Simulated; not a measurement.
**Simulated STM of Al(110)-(1x3) missing row**

What would an STM show on Al(110)-(1x3) missing row at several biases?

Program: an electronic-structure code. Level of theory: plane-wave DFT, PBE, built-in PAW, in the first sound run; inputs show where later runs differ. Results are calculated unless marked as measured.

**1. Set-up**

The cell holds 14 atoms: 14 Al. Cell: a = 12.150 Å, b = 2.864 Å, c = 22.728 Å, α = 90.0°, β = 90.0°, γ = 90.0°. Vacuum lies along c.

**2. Relaxing the slab**

The structure is relaxed first, because levels and dipoles at a surface follow the positions of the outer atoms.

The input, input.yaml:

```yaml
crystal:
  lattice:
    - [12.15, 0.0, 0.0]
    - [0.0, 2.8637824638, 0.0]
    - [0.0, 0.0, 22.7275649276]
  atoms:
    - { symbol: Al, position: [0.0, 0.0, 0.3739951916] }
    - { symbol: Al, position: [0.33333333, 0.0, 0.3739951916] }
    - { symbol: Al, position: [0.66666667, 0.0, 0.3739951916] }
    - { symbol: Al, position: [0.16666667, 0.5, 0.4369975958] }
    - { symbol: Al, position: [0.5, 0.5, 0.4369975958] }
    - { symbol: Al, position: [0.83333333, 0.5, 0.4369975958] }
    - { symbol: Al, position: [0.0, 0.0, 0.5] }
    - { symbol: Al, position: [0.33333333, 0.0, 0.5] }
    - { symbol: Al, position: [0.66666667, 0.0, 0.5] }
    - { symbol: Al, position: [0.16666667, 0.5, 0.5630024042] }
    - { symbol: Al, position: [0.5, 0.5, 0.5630024042] }
    - { symbol: Al, position: [0.83333333, 0.5, 0.5630024042] }
    - { symbol: Al, position: [0.0, 0.0, 0.6260048084] }
    - { symbol: Al, position: [0.33333333, 0.0, 0.6260048084] }
kpoints:
  mp_grid: { grid: [3, 10, 1] }
hamiltonian:
  xc: pbe
scf:
  occupations: { method: fermi_dirac, width: 0.1 }
  convergence: { dr2_threshold: 1.0e-08 }
efield:
  axis: 3
  dipole_correction: true
  ramp_position: 0.97
  ramp_width: 0.06
relax:
  f_tol: 0.015
  max_steps: 90
  constraints: [{ sites: [0, 1, 2, 3, 4, 5] }]
output:
  write_potential: true
  write_density: true
  volumetric_format: npy
```

Command:

```bash
> dft run input.yaml --threads 2 --pin off --max-ram 3072MiB --backend cpu --events-out ev --progress --plain --runs-dir out
```

Numbers of over 12 decimals in the logs are rounded to 6 here.

Output:

```text
Engine: dft, aarch64-unknown-linux-gnu
Pseudopotentials: kind: paw
Pseudopotential: Al, paw, valence charge 3, recommended cutoff 420 eV (normal), Al.paw
Functional definition: PBE
  parameter kappa = 0.804
  parameter beta = 0.066725
  exchange = pbe_x(kappa = kappa, mu = beta*pi^2/3)
  correlation = pbe_c(beta = beta)
Crystal: 14 atoms, lattice volume = 790.805 Å³
Basis set: ecut = 420 eV, 15467 PW (Γ), exchange–correlation on 180×40×320 points (8 copies of the dense FFT grid, shifted against one another)
Bands: 35, of which v1, the nominal top of the filled ones, is band 21 counted from 1 (20 counted from 0)
Symmetry: 4 space group operations
Space group: Pmm2 (ITA 25), of the structure as read, at distance tolerance 9.2e-5 Å
k-points: 12 of 30
Non-local potential: Al, projectors of the file, l = 0: 2, l = 1: 2, l = 2: 1
PAW form: soft (Blöchl's): semilocal exchange-correlation on the pseudo side does not see the compensation charge
PAW one-centre angular grid: Al, 110 points (default); XC on 64 Gauss nodes
Initial density: superposition of atomic densities (neutral atoms: chi_scale 0, normalization atom), corrected by the library's trained network
Initial wavefunctions: pseudopotential atomic-orbital guess
Functional: x = pbe(κ = 0.804, μ = 0.219515), c = pbe(β = 0.066725)
SCF iter   1: F=—  HF=-7520.897447 eV  |F-HF|=—  |Δ(HF+E_count)|=         —  Δρ=1.27e-3  dr2=5.35e-2  ethr=1.77e-3  p=0.003 e·Å  D=7.65e-4 V/Å  ΔV_dip=-0.02 eV  dr2_dipole=5.47e-3  V_vac-E_F(+/−)=3.93/3.94 eV  ⟨swp⟩=13.0  Hψ=2978  notcnv=0  defer=1
efield: sawtooth ramp at fractional position 0.9700 (set: `efield.ramp_position`, or a place that a band, a saddle search or an elastic batch's reference lends), width 0.0600; the density the first Hamiltonian is built on has a dipole p = 0.003 e·Å; the dipole correction subtracts the counter field D = 7.65e-4 V/Å, which shifts the + side's vacuum level by -0.02 eV against the − side's; the planar-averaged density in the ramp window peaks in size at 8.6e-6 e/Å³
preconditioner: auto → LDOS  [metal: Δε(μ)=0.000 eV  Ē_g=5.971 eV  σ=0.100 eV  W_gap=0.00  n_scr=62 (ndim 8)  ℏωp=8.6 eV  f_vac=0.554  D(μ)=5.12/eV (n_scr^D=26)  β→1.0]
SCF iter   2: F=—  HF=-7520.896201 eV  |F-HF|=—  |Δ(HF+E_count)|=   1.25e-3  Δρ=4.21e-4  dr2=5.91e-3  ethr=1.27e-4  p=0.012 e·Å  D=2.81e-3 V/Å  ΔV_dip=-0.06 eV  dr2_dipole=2.74e-4  V_vac-E_F(+/−)=3.91/3.97 eV  ⟨swp⟩=3.3  Hψ=858  notcnv=0  defer=8
SCF iter   3: F=—  HF=-7520.896000 eV  |F-HF|=—  |Δ(HF+E_count)|=   2.01e-4  Δρ=1.12e-4  dr2=3.80e-4  ethr=1.41e-5  p=0.012 e·Å  D=2.71e-3 V/Å  ΔV_dip=-0.06 eV  dr2_dipole=1.80e-6  V_vac-E_F(+/−)=3.92/3.99 eV  ⟨swp⟩=2.2  Hψ=614  notcnv=0  defer=8
SCF iter   4: F=—  HF=-7520.896031 eV  |F-HF|=—  |Δ(HF+E_count)|=   3.09e-5  Δρ=2.30e-5  dr2=1.05e-5  ethr=9.05e-7  p=0.012 e·Å  D=2.71e-3 V/Å  ΔV_dip=-0.06 eV  dr2_dipole=1.89e-6  V_vac-E_F(+/−)=3.92/3.98 eV  ⟨swp⟩=2.5  Hψ=725  notcnv=0  defer=8
SCF iter   5: F=—  HF=-7520.896558 eV  |F-HF|=—  |Δ(HF+E_count)|=   5.26e-4  Δρ=4.97e-6  dr2=6.43e-7  ethr=2.49e-8  p=0.012 e·Å  D=2.78e-3 V/Å  ΔV_dip=-0.06 eV  dr2_dipole=1.56e-7  V_vac-E_F(+/−)=3.92/3.98 eV  ⟨swp⟩=2.8  Hψ=767  notcnv=0  defer=8
SCF iter   6: F=—  HF=-7520.896581 eV  |F-HF|=—  |Δ(HF+E_count)|=   2.32e-5  Δρ=1.36e-6  dr2=3.89e-8  ethr=1.53e-9  p=0.012 e·Å  D=2.76e-3 V/Å  ΔV_dip=-0.06 eV  dr2_dipole=6.27e-9  V_vac-E_F(+/−)=3.92/3.98 eV  ⟨swp⟩=2.6  Hψ=719  notcnv=0  defer=8
SCF iter   7: F=-7520.896581 eV  HF=-7520.896581 eV  |F-HF|=6.41e-9  |Δ(HF+E_count)|=   7.29e-8  Δρ=2.87e-7  dr2=1.62e-9  ethr=2.38e-11  p=0.012 e·Å  D=2.77e-3 V/Å  ΔV_dip=-0.06 eV  dr2_dipole=6.20e-11  V_vac-E_F(+/−)=3.92/3.98 eV  ⟨swp⟩=10.1  Hψ=2874  notcnv=0
SCF 1 converged in 7 iterations: F = -7520.896581 eV  dr2 = 1.62e-9
  greatest PAW one-centre occupation: 0.486 electrons in one spin orbital (limit 2), on the Al atom at site 2 (counted from 0), in its partial waves of l = 0
relax step   1: F+E_penalty+E_count = -7520.89658091 eV  Δ(F+E_penalty+E_count) = +0.000e0 eV  max|allowed force component| = 3.761e-1 eV/Å  Δτ_max = 0.0000 Å  (7 SCF iters, accepted)
Initial density: handed on by an earlier stage of this run
Initial wavefunctions: those handed on with the density
iter 1 solved again at ethr=3.10e-4 eV; its pass at ethr=3.10e-3 eV (dr2=1.30e-1 eV) is discarded
SCF iter   1: F=—  HF=-7520.969426 eV  |F-HF|=—  |Δ(HF+E_count)|=         —  Δρ=2.11e-3  dr2=1.44e-1  ethr=3.10e-4  p=0.012 e·Å  D=2.77e-3 V/Å  ΔV_dip=-0.06 eV  dr2_dipole=4.98e-3  V_vac-E_F(+/−)=3.98/4.04 eV  ⟨swp⟩=1.6  Hψ=2018  notcnv=0  defer=7
efield: sawtooth ramp at fractional position 0.9700 (set: `efield.ramp_position`, or a place that a band, a saddle search or an elastic batch's reference lends), width 0.0600; the density the first Hamiltonian is built on has a dipole p = 0.012 e·Å; the dipole correction subtracts the counter field D = 2.77e-3 V/Å, which shifts the + side's vacuum level by -0.06 eV against the − side's; the planar-averaged density in the ramp window peaks in size at 9.9e-8 e/Å³
preconditioner: auto → LDOS  [metal: Δε(μ)=0.072 eV  Ē_g=6.050 eV  σ=0.100 eV  W_gap=0.18  n_scr=62 (ndim 8)  ℏωp=8.6 eV  f_vac=0.565  D(μ)=4.83/eV (n_scr^D=22)  β→1.0]
SCF iter   2: F=—  HF=-7520.950946 eV  |F-HF|=—  |Δ(HF+E_count)|=   1.85e-2  Δρ=8.40e-4  dr2=2.59e-2  ethr=3.10e-4  p=0.024 e·Å  D=5.38e-3 V/Å  ΔV_dip=-0.12 eV  dr2_dipole=2.89e-4  V_vac-E_F(+/−)=3.91/4.03 eV  ⟨swp⟩=2.8  Hψ=666  notcnv=0  defer=7
SCF iter   3: F=—  HF=-7520.947734 eV  |F-HF|=—  |Δ(HF+E_count)|=   3.21e-3  Δρ=1.90e-4  dr2=1.51e-3  ethr=6.17e-5  p=0.010 e·Å  D=2.34e-3 V/Å  ΔV_dip=-0.05 eV  dr2_dipole=3.79e-5  V_vac-E_F(+/−)=3.98/4.03 eV  ⟨swp⟩=2.4  Hψ=683  notcnv=0  defer=7
SCF iter   4: F=—  HF=-7520.947591 eV  |F-HF|=—  |Δ(HF+E_count)|=   1.44e-4  Δρ=4.07e-5  dr2=4.58e-5  ethr=3.60e-6  p=0.011 e·Å  D=2.52e-3 V/Å  ΔV_dip=-0.06 eV  dr2_dipole=2.27e-6  V_vac-E_F(+/−)=3.97/4.03 eV  ⟨swp⟩=2.2  Hψ=752  notcnv=0  defer=7
SCF iter   5: F=—  HF=-7520.947879 eV  |F-HF|=—  |Δ(HF+E_count)|=   2.88e-4  Δρ=1.11e-5  dr2=1.54e-6  ethr=1.09e-7  p=0.010 e·Å  D=2.40e-3 V/Å  ΔV_dip=-0.05 eV  dr2_dipole=3.94e-8  V_vac-E_F(+/−)=3.98/4.03 eV  ⟨swp⟩=2.8  Hψ=690  notcnv=0  defer=7
SCF iter   6: F=—  HF=-7520.947905 eV  |F-HF|=—  |Δ(HF+E_count)|=   2.56e-5  Δρ=2.60e-6  dr2=1.75e-7  ethr=3.66e-9  p=0.010 e·Å  D=2.35e-3 V/Å  ΔV_dip=-0.05 eV  dr2_dipole=3.48e-9  V_vac-E_F(+/−)=3.98/4.03 eV  ⟨swp⟩=2.4  Hψ=739  notcnv=0  defer=8
[...]
SCF iter   4: F=—  HF=-7520.964660 eV  |F-HF|=—  |Δ(HF+E_count)|=   1.49e-5  Δρ=1.64e-5  dr2=8.49e-6  ethr=6.44e-7  p=0.011 e·Å  D=2.42e-3 V/Å  ΔV_dip=-0.06 eV  dr2_dipole=8.86e-9  V_vac-E_F(+/−)=3.96/4.01 eV  ⟨swp⟩=2.5  Hψ=671  notcnv=0  defer=10
SCF iter   5: F=—  HF=-7520.965041 eV  |F-HF|=—  |Δ(HF+E_count)|=   3.82e-4  Δρ=4.66e-6  dr2=3.94e-7  ethr=2.02e-8  p=0.011 e·Å  D=2.45e-3 V/Å  ΔV_dip=-0.06 eV  dr2_dipole=6.82e-8  V_vac-E_F(+/−)=3.96/4.01 eV  ⟨swp⟩=2.7  Hψ=756  notcnv=0  defer=10
SCF iter   6: F=—  HF=-7520.965042 eV  |F-HF|=—  |Δ(HF+E_count)|=   5.55e-7  Δρ=1.32e-6  dr2=4.53e-8  ethr=9.39e-10  p=0.011 e·Å  D=2.47e-3 V/Å  ΔV_dip=-0.06 eV  dr2_dipole=3.72e-9  V_vac-E_F(+/−)=3.96/4.01 eV  ⟨swp⟩=2.7  Hψ=753  notcnv=0  defer=10
SCF iter   7: F=-7520.965042 eV  HF=-7520.965042 eV  |F-HF|=3.40e-9  |Δ(HF+E_count)|=   6.58e-8  Δρ=2.39e-7  dr2=1.12e-9  ethr=2.38e-11  p=0.011 e·Å  D=2.48e-3 V/Å  ΔV_dip=-0.06 eV  dr2_dipole=1.39e-10  V_vac-E_F(+/−)=3.96/4.01 eV  ⟨swp⟩=10.4  Hψ=2780  notcnv=0
SCF 3 converged in 7 iterations: F = -7520.965042 eV  dr2 = 1.12e-9
relax step   3: F+E_penalty+E_count = -7520.96504211 eV  Δ(F+E_penalty+E_count) = -1.714e-2 eV  max|allowed force component| = 3.031e-2 eV/Å  Δτ_max = 0.0498 Å  (7 SCF iters, accepted)
SCF iter   1: F=—  HF=-7520.964951 eV  |F-HF|=—  |Δ(HF+E_count)|=         —  Δρ=8.21e-5  dr2=3.23e-4  ethr=4.56e-6  p=0.011 e·Å  D=2.48e-3 V/Å  ΔV_dip=-0.06 eV  dr2_dipole=2.39e-5  V_vac-E_F(+/−)=3.96/4.01 eV  ⟨swp⟩=2.3  Hψ=1010  notcnv=0  defer=10
efield: sawtooth ramp at fractional position 0.9700 (set: `efield.ramp_position`, or a place that a band, a saddle search or an elastic batch's reference lends), width 0.0600; the density the first Hamiltonian is built on has a dipole p = 0.011 e·Å; the dipole correction subtracts the counter field D = 2.48e-3 V/Å, which shifts the + side's vacuum level by -0.06 eV against the − side's; the planar-averaged density in the ramp window peaks in size at 1.3e-7 e/Å³
preconditioner: auto → LDOS  [metal: Δε(μ)=0.064 eV  Ē_g=6.009 eV  σ=0.100 eV  W_gap=0.16  n_scr=62 (ndim 8)  ℏωp=8.6 eV  f_vac=0.561  D(μ)=4.83/eV (n_scr^D=22)  β→1.0]
SCF iter   2: F=—  HF=-7520.964899 eV  |F-HF|=—  |Δ(HF+E_count)|=   5.22e-5  Δρ=3.65e-5  dr2=4.56e-5  ethr=7.70e-7  p=0.011 e·Å  D=2.44e-3 V/Å  ΔV_dip=-0.06 eV  dr2_dipole=5.62e-7  V_vac-E_F(+/−)=3.96/4.01 eV  ⟨swp⟩=2.7  Hψ=746  notcnv=0  defer=10
SCF iter   3: F=—  HF=-7520.965267 eV  |F-HF|=—  |Δ(HF+E_count)|=   3.68e-4  Δρ=7.36e-6  dr2=1.98e-6  ethr=1.09e-7  p=0.011 e·Å  D=2.48e-3 V/Å  ΔV_dip=-0.06 eV  dr2_dipole=9.24e-9  V_vac-E_F(+/−)=3.96/4.01 eV  ⟨swp⟩=2.5  Hψ=666  notcnv=0  defer=10
SCF iter   4: F=—  HF=-7520.965288 eV  |F-HF|=—  |Δ(HF+E_count)|=   2.08e-5  Δρ=1.45e-6  dr2=6.06e-8  ethr=4.73e-9  p=0.011 e·Å  D=2.49e-3 V/Å  ΔV_dip=-0.06 eV  dr2_dipole=4.16e-9  V_vac-E_F(+/−)=3.96/4.01 eV  ⟨swp⟩=2.0  Hψ=670  notcnv=0  defer=10
SCF iter   5: F=-7520.965288 eV  HF=-7520.965288 eV  |F-HF|=7.88e-9  |Δ(HF+E_count)|=   9.03e-8  Δρ=3.55e-7  dr2=2.78e-9  ethr=2.38e-11  p=0.011 e·Å  D=2.49e-3 V/Å  ΔV_dip=-0.06 eV  dr2_dipole=2.18e-10  V_vac-E_F(+/−)=3.96/4.01 eV  ⟨swp⟩=10.8  Hψ=2842  notcnv=0
SCF 4 converged in 5 iterations: F = -7520.965288 eV  dr2 = 2.78e-9
relax step   4: F+E_penalty+E_count = -7520.96528802 eV  Δ(F+E_penalty+E_count) = -2.459e-4 eV  max|allowed force component| = 6.208e-3 eV/Å  Δτ_max = 0.0078 Å  (5 SCF iters, accepted)
NSCF: frozen V_eff on 12 k-points
the band table was solved once a step of the walk had ended and its energy, with any forces and stress, was formed, with the checks that follow a solve (2943 applications of the Hamiltonian). They found nothing against the state; the energy, forces and stress were not computed again (output.eigenvalues in the input reference)
WARN: The output density's exchange-correlation potential varies sharply where the density is thin. Do not read a vacuum level from v_tot or v_xc, or from such a field of the output density. On a cell that repeats whose density bears no net charge and no dipole along the vacuum's axis use v_es (v_loc + v_h of the components); under efield.dipole_correction with no amplitude use v_es + v_field, which holds any externa [...]
SCF converged after 5 iterations
Free energy (F): -7520.965288 eV
Harris-Foulkes:  -7520.965288 eV  (|F-HF|=7.88e-9)
Internal energy: -7520.798009 eV  (E = F + TS)
E sigma→0 (E₀):  -7520.881648 eV
Entropy (-TS):   -0.167279 eV (-11.949 meV/atom)
Fermi energy:    -0.421638 eV
Dipole field:    D = 0.002502 V/Å  (p = 0.010934 e·Å, saw-weighted, corrected)
Work function:   Φ+ = 3.9556 eV   Φ− = 4.0125 eV
Levels:          The Fermi level and band energies are counted from a zero that moves with the ramp; work functions are not
--- Per-component energies (eV) ---
  E_band       = -189.276071
  E_kinetic    = 298.793080
  E_local      = -8395.130323  (includes V_loc(G=0)·N_el)
  E_nonlocal   = 147.303254
  E_hartree    = 4099.913535
  E_xc         = -544.309384
  E_vxc        = -389.207907  (∫ρ·V_xc dr)
  E_paw        = -6542.174371  (= ΣΔE_a)
  E_vpaw       = -50.886591  (= ΣTr[D̂ρ^β])
  E_aug_tail   = -0.000030  (compensation charges beyond the density's cutoff)
  E_efield     = 0.000014  (sawtooth field / dipole correction)
  E_vefield    = 0.025021  (∫n·V_field dr)
  E_ewald      = 3414.806217
  E_smearing   = -0.167279  (= −TS)
  E_closure    = 0.000000  (closes the sum)
  Σ components = -7520.965288   (vs F -7520.965288, Δ=0.00e0)
--- Forces (eV/Å), atoms counted from 1 ---
  atom   1  Al     0.02092407     0.00000000     0.13487562
  atom   2  Al    -0.02092407     0.00000000     0.13487562
  atom   3  Al     0.00000000     0.00000000     0.39688836
  atom   4  Al     0.00000000     0.00000000    -0.16354425
  atom   5  Al     0.15328743     0.00000000    -0.25018557
  atom   6  Al    -0.15328743     0.00000000    -0.25018557
  atom   7  Al     0.00119231     0.00000000    -0.00121614
  atom   8  Al    -0.00119231     0.00000000    -0.00121614
  atom   9  Al     0.00000000     0.00000000    -0.00112872
  atom  10  Al     0.00000000     0.00000000     0.00620833
  atom  11  Al    -0.00057281     0.00000000     0.00023216
  atom  12  Al     0.00057281     0.00000000     0.00023216
  atom  13  Al    -0.00073776     0.00000000    -0.00291933
  atom  14  Al     0.00073776     0.00000000    -0.00291933
  max |Σ_I F_I| component: 2.78e-6 eV/Å
--- Band table (eV; the first three rows and the last of 12) ---
  k-point 0: bands = [... 17 lower, -2.2584, -1.4888, -1.0990, -0.7027, -0.1720, 0.0615, 0.4946, 0.7423, ... 10 higher]
  k-point 1: bands = [... 17 lower, -2.0912, -1.3252, -0.9316, -0.5376, -0.0085, 0.2180, 0.6586, 0.9082, ... 10 higher]
  k-point 2: bands = [... 17 lower, -1.5933, -0.9419, -0.4482, -0.0496, 0.2682, 0.5239, 0.5904, 1.0585, ... 10 higher]
  k-point 11: bands = [... 17 lower, -1.7120, -1.3950, -1.1882, -1.1787, -0.9066, -0.1214, -0.0895, 0.2012, ... 10 higher]
--- Relaxed structure (4 steps of the walk, 4 accepted, 0 SCFs on fresh bases) ---
  F+E_penalty+E_count = -7520.96528802 eV   max|allowed force component| = 6.208e-3 eV/Å
  atoms:
    - { symbol: Al, position: [1.6666666697544891e-9, 0.0, 0.3739951916] }
    - { symbol: Al, position: [0.333333, 0.0, 0.3739951916] }
    - { symbol: Al, position: [0.666667, 0.0, 0.3739951916] }
    - { symbol: Al, position: [0.166667, 0.5, 0.4369975958] }
    - { symbol: Al, position: [0.500000, 0.5, 0.4369975958] }
    - { symbol: Al, position: [0.833333, 0.5, 0.4369975958] }
    - { symbol: Al, position: [0.00055877, 0.0, 0.497655] }
    - { symbol: Al, position: [0.332775, 0.0, 0.497655] }
    - { symbol: Al, position: [0.666667, 0.0, 0.502929] }
    - { symbol: Al, position: [0.166667, 0.5, 0.561772] }
    - { symbol: Al, position: [0.502853, 0.5, 0.560565] }
    - { symbol: Al, position: [0.830481, 0.5, 0.560565] }
    - { symbol: Al, position: [-0.00198052, 0.0, 0.619679] }
    - { symbol: Al, position: [0.335314, 0.0, 0.619679] }
```

Wall time 53 s (2 threads of Arm Neoverse V2, shared host); peak memory 0.88 GiB.

Relaxation path:

| step | energy less that of the first step (eV) | largest force component (eV/Å) |
| --- | --- | --- |
| 1 | 0.0000 | 0.3761 |
| 2 | -0.0513 | 0.1942 |
| 3 | -0.0685 | 0.0303 |
| 4 | -0.0687 | 0.0062 |

The run keeps the 4 symmetry operations that it works with, so distortions that break them were not tested.

The atoms that moved most (Å):

| atom | dx | dy | dz | length |
| --- | --- | --- | --- | --- |
| Al14 | 0.024 | 0.000 | -0.144 | 0.146 |
| Al13 | -0.024 | 0.000 | -0.144 | 0.146 |
| Al9 | 0.000 | 0.000 | 0.067 | 0.067 |
| Al11 | 0.035 | 0.000 | -0.055 | 0.065 |
| Al12 | -0.035 | 0.000 | -0.055 | 0.065 |
| Al7 | 0.007 | 0.000 | -0.053 | 0.054 |
| Al8 | -0.007 | 0.000 | -0.053 | 0.054 |
| Al10 | 0.000 | 0.000 | -0.028 | 0.028 |

Numbers from this step:

```
energy at zero smearing        : -7520.8816 eV
work function, upper face      : 3.956 eV
work function, lower face      : 4.012 eV
dipole along the normal        : 0.01093 e·Å
step between the vacuum levels : -0.05686 eV
```

The relaxation took 4 steps and lowered the energy by 0.069 eV; the largest force on the free atoms ends at 0.0062 eV/Å.

The work function of the upper face is 3.96 eV.

[end of part 1 of 3]

[Logs are printed without paths, hosts, clocks, repeated set-up lines and the standing remarks that a program may print on its own settings, such as how far it seeks lower states.]

[Hosts, paths, dates, database ids (printed as entryN), source tags and the programs' standing remarks are cut or masked in the printed files.]
